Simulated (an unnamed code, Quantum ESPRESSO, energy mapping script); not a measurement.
**CrCuO2 in the delafossite structure: J from the energies of magnetic orders**

Aim: the exchange couplings of CrCuO2 in the delafossite structure from the energies of a few collinear orders, and the ordering temperature that they give.

Main program and level: unnamed code; PBE with U = 3.15 eV on Cr d, ortho-atomic projectors; plane waves, U on orthogonalised atomic orbitals unless named otherwise, collinear spin, no spin–orbit coupling.

### 1. Set-up

Symmetry: R-3m, No. 166, trigonal system. The conventional cell has a = 2.968 Å, b = 2.968 Å, c = 16.877 Å, α = 90.00°, β = 90.00°, γ = 120.00°. Nearest to Cu lie 2 O at 1.82 Å. Nearest to Cr lie 6 O at 1.98 Å. Nearest to O lie 1 Cu at 1.82 Å and 3 Cr at 1.98 Å. delafossite prototype, lattice guessed from radii. Farther neighbours and most contacts between anions are not listed.

This cell was built for the study (delafossite prototype, lattice guessed from radii), not taken from an experiment; the compound need not form in this structure.

The cell was relaxed beforehand in the unnamed code under PBEsol with U = 3.68 eV on Cr d, ortho-atomic projectors, D3(BJ) dispersion, from parallel moments.

The U corrects the self-interaction that lets semilocal functionals spread d and f electrons too far. Its value here is typed, not computed.

### 2. A run to fix the orbital filling

A corrected shell can settle in several orbital fillings. One parallel run, with an occupation width a fifth wider than the orders use, therefore is to supply the occupation matrices. All orders start from them.

Contents of input.yaml:

```yaml
crystal:
  lattice:
    - [1.48403568, 0.856808399, 5.625516263]
    - [-1.48403568, 0.856808399, 5.625516263]
    - [0.0, -1.713616798, 5.625516263]
  atoms:
    - { symbol: Cu, position: [0.0, 0.0, 0.0] }
    - { symbol: Cr, position: [0.5, 0.5, 0.5], spin: 3.0 }
    - { symbol: O, position: [0.107677561, 0.107677561, 0.107677561] }
    - { symbol: O, position: [0.892322439, 0.892322439, 0.892322439] }
magnetization:
  spin_polarized: true
kpoints:
  mp_grid: { grid: [8, 8, 8] }
hamiltonian:
  xc: pbe
  hubbard:
    sites: [{ species: Cr, l: d, u_eff: 3.15 }]
    projectors: ortho-atomic
scf:
  occupations: { method: fermi_dirac, width: 0.06 }
output:
  eigenvalues: true
```

Command:

```console
> dft run input.yaml --threads 8 --pin off --max-ram 14336MiB --backend cpu --events-out ev --progress --plain --runs-dir out
```

Numbers of over 12 decimals in the logs are rounded to 6 here.

The program printed:

```text
basis.fft_grid_basis auto: the FFT boxes are laid along the combinations [[1, 0, -1], [0, 1, -1], [0, 0, 1]] of the cell's own vectors, 2.968, 2.968 and 5.881 Å long. The dense box has 20×20×40 points. Along the cell's own vectors, as sized, it would have 40×40×40, 4.00 times as many. Of the 12 symmetry operations that the crystal satisfies within crystal.symmetry.tolerance (time reversal apart; of a slab, those that [...]
Engine: dft, aarch64-unknown-linux-gnu
Pseudopotentials: kind: paw
Pseudopotential: Cu, paw, valence charge 19, recommended cutoff 420 eV (normal), Cu.paw
Pseudopotential: Cr, paw, valence charge 14, recommended cutoff 420 eV (normal), Cr.paw
Pseudopotential: O, paw, valence charge 6, recommended cutoff 420 eV (normal), O.paw
Functional definition: PBE
  parameter kappa = 0.804
  parameter beta = 0.066725
  exchange = pbe_x(kappa = kappa, mu = beta*pi^2/3)
  correlation = pbe_c(beta = beta)
Crystal: 4 atoms, lattice volume = 42.918 Å³
Basis set: ecut = 420 eV, 811 PW (Γ), FFT grids on a1−a3, a2−a3, a3
Bands: 29, of which v1, the nominal top of the filled ones, is band 23 counted from 1 (22 counted from 0)
Symmetry: 12 space group operations
Space group: R-3m (ITA 166), of the structure as read, at distance tolerance 3.5e-5 Å
Magnetic group: BNS 166.97 (UNI 1327), of the structure as read, at distance tolerance 3.5e-5 Å
k-points: 65 of 512
Non-local potential: Cu, projectors of the file, l = 0: 3, l = 1: 2, l = 2: 3, l = 3: 1
Non-local potential: Cr, projectors of the file, l = 0: 3, l = 1: 2, l = 2: 3, l = 3: 1
Non-local potential: O, projectors of the file, l = 0: 2, l = 1: 2, l = 2: 1
PAW form: soft (Blöchl's): semilocal exchange-correlation on the pseudo side does not see the compensation charge
PAW one-centre angular grid: Cu, 590 points (default); XC on 64 Gauss nodes
PAW one-centre angular grid: Cr, 590 points (default); XC on 64 Gauss nodes
PAW one-centre angular grid: O, 110 points (default); XC on 64 Gauss nodes
Initial density: superposition of atomic densities (chi_scale 0.1, normalization cell, long waves kept (reshape's long-wave potential 0.30 eV rms))
Starting moments: Σ|m| = 3 μB on 1 of 4 sites
Initial wavefunctions: pseudopotential atomic-orbital guess
Functional: x = pbe(κ = 0.804, μ = 0.219515), c = pbe(β = 0.066725)
iter 1 solved again at ethr=2.49e-3 eV; its pass at ethr=3.10e-3 eV (dr2=1.12e0 eV) is discarded
SCF iter   1: F=—  HF=-11135.270432 eV  |F-HF|=—  |Δ(HF+E_count)|=         —  Δρ=4.33e-2 (↑4.33e-2 ↓3.33e-2)  dr2=1.12e0  dr2_m=2.64e-1  M=3.000 μB ∫|m|=3.340 μB  β_m=1.00  ethr=2.49e-3  ⟨swp⟩=1.0  Hψ=17505  notcnv=0
[...]
SCF iter  17: F=—  HF=-11136.708941 eV  |F-HF|=—  |Δ(HF+E_count)|=   3.26e-4  Δρ=8.37e-4 (↑8.37e-4 ↓8.22e-4)  dr2=7.51e-4  dr2_m=1.98e-6  M=3.000 μB ∫|m|=3.168 μB  β_m=0.52  ethr=3.25e-8  ⟨swp⟩=3.0  Hψ=7713  notcnv=0  defer=105
SCF iter  18: F=—  HF=-11136.708778 eV  |F-HF|=—  |Δ(HF+E_count)|=   1.63e-4  Δρ=1.25e-4 (↑1.25e-4 ↓1.04e-4)  dr2=6.44e-6  dr2_m=3.00e-6  M=3.000 μB ∫|m|=3.168 μB  β_m=0.66  ethr=3.25e-8  ⟨swp⟩=3.0  Hψ=7181  notcnv=0  defer=105
SCF iter  19: F=—  HF=-11136.708784 eV  |F-HF|=—  |Δ(HF+E_count)|=   5.86e-6  Δρ=4.41e-5 (↑1.10e-5 ↓4.41e-5)  dr2=9.82e-7  dr2_m=1.36e-7  M=3.000 μB ∫|m|=3.167 μB  β_m=0.59  ethr=1.43e-8  ⟨swp⟩=2.0  Hψ=5074  notcnv=0  defer=105
SCF iter  20: F=—  HF=-11136.708784 eV  |F-HF|=—  |Δ(HF+E_count)|=   1.23e-7  Δρ=1.59e-5 (↑1.59e-5 ↓2.70e-6)  dr2=1.54e-7  dr2_m=2.79e-8  M=3.000 μB ∫|m|=3.167 μB  β_m=0.55  ethr=2.18e-9  ⟨swp⟩=2.0  Hψ=5496  notcnv=0  defer=105
SCF iter  21: F=-11136.708784 eV  HF=-11136.708784 eV  |F-HF|=9.75e-10  |Δ(HF+E_count)|=   2.48e-8  Δρ=5.66e-6 (↑5.66e-6 ↓3.29e-6)  dr2=4.68e-9  dr2_m=7.30e-9  M=3.000 μB ∫|m|=3.167 μB  ethr=2.22e-10  ⟨swp⟩=4.6  Hψ=8621  notcnv=0
SCF 1 converged in 21 iterations: F = -11136.708784 eV  dr2 = 4.68e-9
[...]
SCF converged after 21 iterations
Magnetization: 3.0000 μB (24.0000 up, 21.0000 down)
Absolute magnetization: 3.1681 μB (∫|ρ↑−ρ↓|, with the PAW one-centre terms)
Spin contamination: 0.0308 ħ² per cell (⟨S²⟩ above its minimum at these occupations)
Per-site moments (μB) at R_I (Å): [(-0.00702119, 0.749606), (2.467241, 0.817496), (-0.025799, 0.749606), (-0.025799, 0.749606)]
Free energy (F): -11136.708784 eV
Harris-Foulkes:  -11136.708784 eV  (|F-HF|=9.75e-10)
Internal energy: -11136.708783 eV  (E = F + TS)
E sigma→0 (E₀):  -11136.708784 eV
Entropy (-TS):   -0.000000 eV (-0.000 meV/atom)
Fermi energy:    12.730318 eV
--- Per-component energies (eV) ---
  E_band       = -663.003168
  E_kinetic    = 992.096375
  E_local      = -6859.772256  (includes V_loc(G=0)·N_el)
  E_nonlocal   = 571.068448
  E_hartree    = 2941.613765
  E_xc         = -374.751166
  E_vxc        = -479.299259  (∫ρ·V_xc dr)
  E_hubbard    = 1.689003  (on-site DFT+U / exact-exchange correction)
  E_vhub       = -3.488057  (the Hubbard potential's part of the band-sum identity)
  E_paw        = -3177.674608  (= ΣΔE_a)
  E_vpaw       = -766.839727  (= ΣTr[D̂ρ^β])
  E_aug_tail   = 0.005594  (compensation charges beyond the density's cutoff)
  E_ewald      = -5230.983939
  E_smearing   = -0.000000  (= −TS)
  E_closure    = -0.000000  (closes the sum)
  Σ components = -11136.708784   (vs F -11136.708784, Δ=0.00e0)
--- Band table (eV; the first three rows and the last of 130) ---
  k-point 0 ↑: bands = [... 19 lower, 10.1100, 10.1255, 10.1255, 10.5188, 10.5188, 14.5162, 15.2215, 15.2215, ... 2 higher]
  k-point 1 ↑: bands = [... 19 lower, 10.0578, 10.1779, 10.2129, 10.5574, 10.7077, 14.6556, 14.9256, 15.1384, ... 2 higher]
  k-point 2 ↑: bands = [... 19 lower, 10.0324, 10.4275, 10.4522, 10.7121, 10.9678, 14.3384, 14.9970, 15.1276, ... 2 higher]
  k-point 64 ↓: bands = [... 19 lower, 11.1666, 11.1666, 15.0168, 15.0168, 15.7062, 15.7250, 16.6475, 16.6475, ... 2 higher]
Occupation matrices written to <dir>
```

Elapsed: 2.7 s, on 8 threads of Arm Neoverse V2, shared host; peak memory 0.47 GiB; 18 s of CPU time.

This step gave:

* final state: ferromagnetic
* electrons in the corrected shells: 4.359 e
* largest moment: 2.467 μB

### 3. Order 1: parallel, cell A of 8 atoms

Each cell gets its own parallel run on the same mesh, so that most of the mesh error cancels in the differences.

Contents of input.yaml:

```yaml
crystal:
  lattice:
    - [-1.48403568, 2.570425197, 0.0]
    - [-4.45210704, -2.570425197, 0.0]
    - [1.48403568, 0.856808399, 5.625516263]
  atoms:
    - { symbol: Cu, position: [0.5, 0.5, 0.0] }
    - { symbol: Cu, position: [0.0, 0.0, 0.0] }
    - { symbol: Cr, position: [0.5, 0.0, 0.5], spin: 3.0 }
    - { symbol: Cr, position: [0.0, 0.5, 0.5], spin: 3.0 }
    - { symbol: O, position: [0.5, 0.607677561, 0.323032683] }
    - { symbol: O, position: [0.0, 0.107677561, 0.323032683] }
    - { symbol: O, position: [0.5, 0.392322439, 0.676967317] }
    - { symbol: O, position: [0.0, 0.892322439, 0.676967317] }
magnetization:
  spin_polarized: true
kpoints:
  mp_grid: { grid: [7, 4, 4] }
hamiltonian:
  xc: pbe
  hubbard:
    sites:
      - { species: Cr, l: d, u_eff: 3.15 }
      - { site: 2, l: d, u_eff: 3.15, starting_ns: [{ spin: up, occupation_matrix: cr2_major }, { spin: down, occupation_matrix: cr2_minor }] }
      - { site: 3, l: d, u_eff: 3.15, starting_ns: [{ spin: up, occupation_matrix: cr2_major }, { spin: down, occupation_matrix: cr2_minor }] }
    projectors: ortho-atomic
    occupation_matrices:
      cr2_major:
        matrix:
          - [0.988, 0.0, 0.0, 0.0, 0.0]
          - [0.0, 0.583, 0.0, 0.0, -0.312]
          - [0.0, 0.0, 0.583, -0.312, 0.0]
          - [0.0, 0.0, -0.312, 0.745, 0.0]
          - [0.0, -0.312, 0.0, 0.0, 0.745]
      cr2_minor:
        matrix:
          - [0.071, 0.0, 0.0, 0.0, 0.0]
          - [0.0, 0.175, 0.0, 0.0, 0.074]
          - [0.0, 0.0, 0.175, 0.074, 0.0]
          - [0.0, 0.0, 0.074, 0.147, 0.0]
          - [0.0, 0.074, 0.0, 0.0, 0.147]
scf:
  occupations: { method: fermi_dirac, width: 0.05 }
output:
  eigenvalues: true
```

The program printed:

```text
[...]
Crystal: 8 atoms, lattice volume = 85.836 Å³
Basis set: ecut = 420 eV, 1647 PW (Γ)
Bands: 58, of which v1, the nominal top of the filled ones, is band 45 counted from 1 (44 counted from 0)
Symmetry: 8 space group operations
[...]
k-points: 40 of 112
[...]
Starting moments: Σ|m| = 6 μB on 2 of 8 sites
[...]
SCF iter   1: F=—  HF=-22272.324196 eV  |F-HF|=—  |Δ(HF+E_count)|=         —  Δρ=5.33e-2 (↑5.33e-2 ↓3.38e-2)  dr2=3.78e0  dr2_m=6.40e-1  M=6.000 μB ∫|m|=6.245 μB  β_m=1.00  ethr=3.10e-3  ⟨swp⟩=5.7  Hψ=14508  notcnv=0  defer=2
[...]
spin=Collinear: Resta preconditioning applied to the charge; magnetization (m = ρ↑ − ρ↓) channel mixes plain (no charge-response kernel on spin).
SCF iter   2: F=—  HF=-22273.032189 eV  |F-HF|=—  |Δ(HF+E_count)|=   7.08e-1  Δρ=2.29e-2 (↑2.29e-2 ↓2.26e-2)  dr2=1.08e0  dr2_m=8.63e-3  M=6.000 μB ∫|m|=6.357 μB  β_m=1.00  ethr=3.10e-3  ⟨swp⟩=2.5  Hψ=9025  notcnv=0  defer=462
[...]
SCF iter  13: F=-22273.417556 eV  HF=-22273.417556 eV  |F-HF|=3.38e-8  |Δ(HF+E_count)|=   1.29e-7  Δρ=9.35e-6 (↑9.35e-6 ↓7.71e-6)  dr2=7.07e-8  dr2_m=2.12e-8  M=6.000 μB ∫|m|=6.334 μB  ethr=1.11e-10  ⟨swp⟩=7.2  Hψ=16427  notcnv=0
SCF 1 converged in 13 iterations: F = -22273.417556 eV  dr2 = 7.07e-8
[...]
SCF converged after 13 iterations
Magnetization: 6.0000 μB (48.0000 up, 42.0000 down)
Absolute magnetization: 6.3358 μB (∫|ρ↑−ρ↓|, with the PAW one-centre terms)
[...]
Per-site moments (μB) at R_I (Å): [(-0.00704768, 0.749606), (-0.00704768, 0.749606), (2.467220, 0.817496), (2.467220, 0.817496), (-0.025787, 0.749606), (-0.025787, 0.749606), (-0.025787, 0.749606), (-0.025787, 0.749606)]
Free energy (F): -22273.417556 eV
[...]
Internal energy: -22273.417556 eV  (E = F + TS)
E sigma→0 (E₀):  -22273.417556 eV
Fermi energy:    12.725518 eV
[...]
--- Specified on-site occupations, and those of the state reported ---
  electrons in the specified blocks: 8.7180 specified, 8.7188 found
  site 2 (l=d) ↑: largest change of an orbital's occupation 0.0007; electrons 3.6440 specified, 3.6431 found; spectral distance 0.0010
[...]
site 2 (l=d) ↓: largest change of an orbital's occupation 0.0005; electrons 0.7150 specified, 0.7163 found; spectral distance 0.0007
[...]
--- Band table (eV; the first three rows and the last of 80) ---
  k-point 0 ↑: bands = [... 41 lower, 10.1255, 10.4970, 10.5187, 10.5187, 10.7518, 10.8127, 11.8226, 14.4944, ... 9 higher]
  k-point 1 ↑: bands = [... 41 lower, 10.5104, 10.6640, 10.7478, 10.7518, 10.8910, 10.8910, 11.7737, 14.5076, ... 9 higher]
  k-point 2 ↑: bands = [... 41 lower, 10.6292, 10.6772, 10.7517, 10.8307, 11.1902, 11.1902, 11.7193, 14.4875, ... 9 higher]
  k-point 39 ↓: bands = [... 41 lower, 11.4888, 14.5821, 14.5821, 15.0243, 15.0243, 15.9098, 15.9098, 15.9777, ... 9 higher]
Occupation matrices written to <dir>
```

Run time: 4.4 s. Hardware: 8 threads; peak memory 0.75 GiB.

Spin moment in the sphere by atom:

| atom | spin moment in the sphere (μB) |
| --- | --- |
| Cu1 | -0.01 |
| Cu2 | -0.01 |
| Cr3 | 2.47 |
| Cr4 | 2.47 |
| O5 | -0.03 |
| O6 | -0.03 |
| O7 | -0.03 |
| O8 | -0.03 |

The run ends ferromagnetic.

### 4. Order 2: compensated +−, cell A of 8 atoms

This order reverses 4 of the 6 neighbours at 2.97 Å, 4 of the 6 neighbours at 5.14 Å and 4 of the 6 neighbours at 5.88 Å, counted for an average magnetic atom.

Changes to input.yaml since step 3:

```diff
@@ -9,3 +9,3 @@
     - { symbol: Cr, position: [0.5, 0.0, 0.5], spin: 3.0 }
-    - { symbol: Cr, position: [0.0, 0.5, 0.5], spin: 3.0 }
+    - { symbol: Cr, position: [0.0, 0.5, 0.5], spin: -3.0 }
     - { symbol: O, position: [0.5, 0.607677561, 0.323032683] }
@@ -24,3 +24,3 @@
       - { site: 2, l: d, u_eff: 3.15, starting_ns: [{ spin: up, occupation_matrix: cr2_major }, { spin: down, occupation_matrix: cr2_minor }] }
-      - { site: 3, l: d, u_eff: 3.15, starting_ns: [{ spin: up, occupation_matrix: cr2_major }, { spin: down, occupation_matrix: cr2_minor }] }
+      - { site: 3, l: d, u_eff: 3.15, starting_ns: [{ spin: up, occupation_matrix: cr2_minor }, { spin: down, occupation_matrix: cr2_major }] }
     projectors: ortho-atomic
```

The program printed:

```text
[...]
Crystal: 8 atoms, lattice volume = 85.836 Å³
Basis set: ecut = 420 eV, 1647 PW (Γ)
Bands: 58, of which v1, the nominal top of the filled ones, is band 45 counted from 1 (44 counted from 0)
Symmetry: 4 space group operations
[...]
k-points: 40 of 112
[...]
Starting moments: Σ|m| = 6 μB on 2 of 8 sites
Starting magnetic order: antiferromagnet; a translation exchanges its spin sublattices: spin-degenerate at every k-point
[...]
SCF iter   1: F=—  HF=-22272.346595 eV  |F-HF|=—  |Δ(HF+E_count)|=         —  Δρ=4.60e-2 (↑4.60e-2 ↓4.60e-2)  dr2=4.09e0  dr2_m=6.96e-1  M=0.000 μB ∫|m|=6.114 μB  β_m=0.30  ethr=3.10e-3  ⟨swp⟩=5.0  Hψ=7018  notcnv=0  defer=34
[...]
SCF iter  15: F=-22273.419061 eV  HF=-22273.419061 eV  |F-HF|=2.19e-9  |Δ(HF+E_count)|=   9.33e-9  Δρ=2.09e-6 (↑2.09e-6 ↓2.09e-6)  dr2=9.74e-9  dr2_m=5.83e-10  M=0.000 μB ∫|m|=6.257 μB  ethr=1.11e-10  ⟨swp⟩=2.3  Hψ=4536  notcnv=0
SCF 1 converged in 15 iterations: F = -22273.419061 eV  dr2 = 9.74e-9
[...]
SCF converged after 15 iterations
Magnetization: 0.0000 μB (45.0000 up, 45.0000 down)
Absolute magnetization: 6.2754 μB (∫|ρ↑−ρ↓|, with the PAW one-centre terms)
[...]
Per-site moments (μB) at R_I (Å): [(0.013063, 0.749606), (-0.013063, 0.749606), (2.436242, 0.817496), (-2.436242, 0.817496), (0.00946373, 0.749606), (-0.00946373, 0.749606), (0.00946373, 0.749606), (-0.00946373, 0.749606)]
Free energy (F): -22273.419061 eV
[...]
Internal energy: -22273.419061 eV  (E = F + TS)
E sigma→0 (E₀):  -22273.419061 eV
Fermi energy:    12.786725 eV
[...]
--- Specified on-site occupations, and those of the state reported ---
  electrons in the specified blocks: 8.7180 specified, 8.7183 found
[...]
--- Band table (eV; the first three rows and the last of 80) ---
  k-point 0 ↑: bands = [... 41 lower, 10.6777, 10.7151, 10.7643, 11.6873, 14.2227, 14.6760, 14.7572, 15.0427, ... 9 higher]
  k-point 1 ↑: bands = [... 41 lower, 10.7641, 10.9179, 10.9233, 11.7062, 14.5048, 14.6932, 14.6983, 14.9576, ... 9 higher]
  k-point 2 ↑: bands = [... 41 lower, 10.8418, 11.1865, 11.1884, 11.7339, 14.3758, 14.6205, 14.7168, 15.4765, ... 9 higher]
  k-point 39 ↓: bands = [... 41 lower, 10.7362, 10.7795, 11.6618, 11.6821, 14.1739, 14.5995, 14.9257, 15.0501, ... 9 higher]
Occupation matrices written to <dir>
```

Elapsed: 2.8 s, on 8 threads; peak memory 0.74 GiB; 20 s of CPU time.

Spin moment in the sphere by atom:

| atom | spin moment in the sphere (μB) |
| --- | --- |
| Cu1 | 0.01 |
| Cu2 | -0.01 |
| Cr3 | 2.44 |
| Cr4 | -2.44 |
| O5 | 0.01 |
| O6 | -0.01 |
| O7 | 0.01 |
| O8 | -0.01 |

The run ends antiferromagnetic, 0.75 meV a magnetic atom below the parallel order of its cell.

### 5. Order 3: parallel, cell B of 12 atoms

The parallel order again, as the reference for this cell.

Contents of input.yaml:

```yaml
crystal:
  lattice:
    - [-2.96807136, 0.0, 0.0]
    - [0.0, -3.427233596, -5.625516263]
    - [1.48403568, -4.284041995, 5.625516263]
  atoms:
    - { symbol: Cu, position: [0.333333333, 0.666666667, 0.666666667] }
    - { symbol: Cu, position: [0.666666667, 0.333333333, 0.333333333] }
    - { symbol: Cu, position: [0.0, 0.0, 0.0] }
    - { symbol: Cr, position: [0.666666667, 0.833333333, 0.333333333], spin: 3.0 }
    - { symbol: Cr, position: [0.0, 0.5, 0.0], spin: 3.0 }
    - { symbol: Cr, position: [0.333333333, 0.166666667, 0.666666667], spin: 3.0 }
    - { symbol: O, position: [0.405118374, 0.487204065, 0.810236748] }
    - { symbol: O, position: [0.738451707, 0.153870732, 0.476903415] }
    - { symbol: O, position: [0.071785041, 0.820537398, 0.143570081] }
    - { symbol: O, position: [0.928214959, 0.179462602, 0.856429919] }
    - { symbol: O, position: [0.261548293, 0.846129268, 0.523096585] }
    - { symbol: O, position: [0.594881626, 0.512795935, 0.189763252] }
magnetization:
  spin_polarized: true
kpoints:
  mp_grid: { grid: [7, 4, 7] }
hamiltonian:
  xc: pbe
  hubbard:
    sites:
      - { species: Cr, l: d, u_eff: 3.15 }
      - { site: 3, l: d, u_eff: 3.15, starting_ns: [{ spin: up, occupation_matrix: cr2_major }, { spin: down, occupation_matrix: cr2_minor }] }
      - { site: 4, l: d, u_eff: 3.15, starting_ns: [{ spin: up, occupation_matrix: cr2_major }, { spin: down, occupation_matrix: cr2_minor }] }
      - { site: 5, l: d, u_eff: 3.15, starting_ns: [{ spin: up, occupation_matrix: cr2_major }, { spin: down, occupation_matrix: cr2_minor }] }
    projectors: ortho-atomic
    occupation_matrices:
      cr2_major:
        matrix:
          - [0.988, 0.0, 0.0, 0.0, 0.0]
          - [0.0, 0.583, 0.0, 0.0, -0.312]
          - [0.0, 0.0, 0.583, -0.312, 0.0]
          - [0.0, 0.0, -0.312, 0.745, 0.0]
          - [0.0, -0.312, 0.0, 0.0, 0.745]
      cr2_minor:
        matrix:
          - [0.071, 0.0, 0.0, 0.0, 0.0]
          - [0.0, 0.175, 0.0, 0.0, 0.074]
          - [0.0, 0.0, 0.175, 0.074, 0.0]
          - [0.0, 0.0, 0.074, 0.147, 0.0]
          - [0.0, 0.074, 0.0, 0.0, 0.147]
scf:
  occupations: { method: fermi_dirac, width: 0.05 }
output:
  eigenvalues: true
```

The program printed:

```text
[...]
Crystal: 12 atoms, lattice volume = 128.755 Å³
Basis set: ecut = 420 eV, 2479 PW (Γ)
Bands: 87, of which v1, the nominal top of the filled ones, is band 68 counted from 1 (67 counted from 0)
Symmetry: 12 space group operations
[...]
k-points: 60 of 196
[...]
Starting moments: Σ|m| = 9 μB on 3 of 12 sites
[...]
k-point 1 ↑: bands = [... 64 lower, 10.5173, 10.6129, 10.6578, 10.6865, 10.7751, 10.8312, 11.2075, 11.2840, ... 15 higher]
  k-point 2 ↑: bands = [... 64 lower, 10.5174, 10.6224, 10.6258, 10.7206, 10.7999, 10.8257, 11.2696, 11.6341, ... 15 higher]
  k-point 59 ↓: bands = [... 64 lower, 14.1641, 15.1903, 15.3913, 15.4149, 15.5310, 15.7701, 15.8895, 15.8897, ... 15 higher]
Occupation matrices written to <dir>
[key lines of the parts left out:]
SCF converged after 14 iterations
Magnetization: 9.0000 μB (72.0000 up, 63.0000 down)
Free energy (F): -33410.125977 eV
Fermi energy:    12.700254 eV
```

The job ended after 17 s (8 threads; peak memory 1.6 GiB; 2.2 min of CPU time).

The run ends ferromagnetic. For each magnetic atom its energy differs from the parallel run of the first cell by 0.12 meV, an error that one common reference would have brought in.

[end of part 1 of 2]

[Logs and program files are shortened in this print: banners, set-up blocks, solver, clock and traceback lines can be left out without a mark of their own.]

[Logs are printed without paths, hosts, clocks, repeated set-up lines and the standing remarks that a program may print on its own settings, such as how far it seeks lower states.]

[Hosts, paths, dates, database ids (printed as entryN), source tags and the programs' standing remarks are cut or masked in the printed files.]

[Where a cell is said to come from a database of computed structures, the database is the Materials Project.]

[This study's Quantum ESPRESSO runs used version 7.5.]
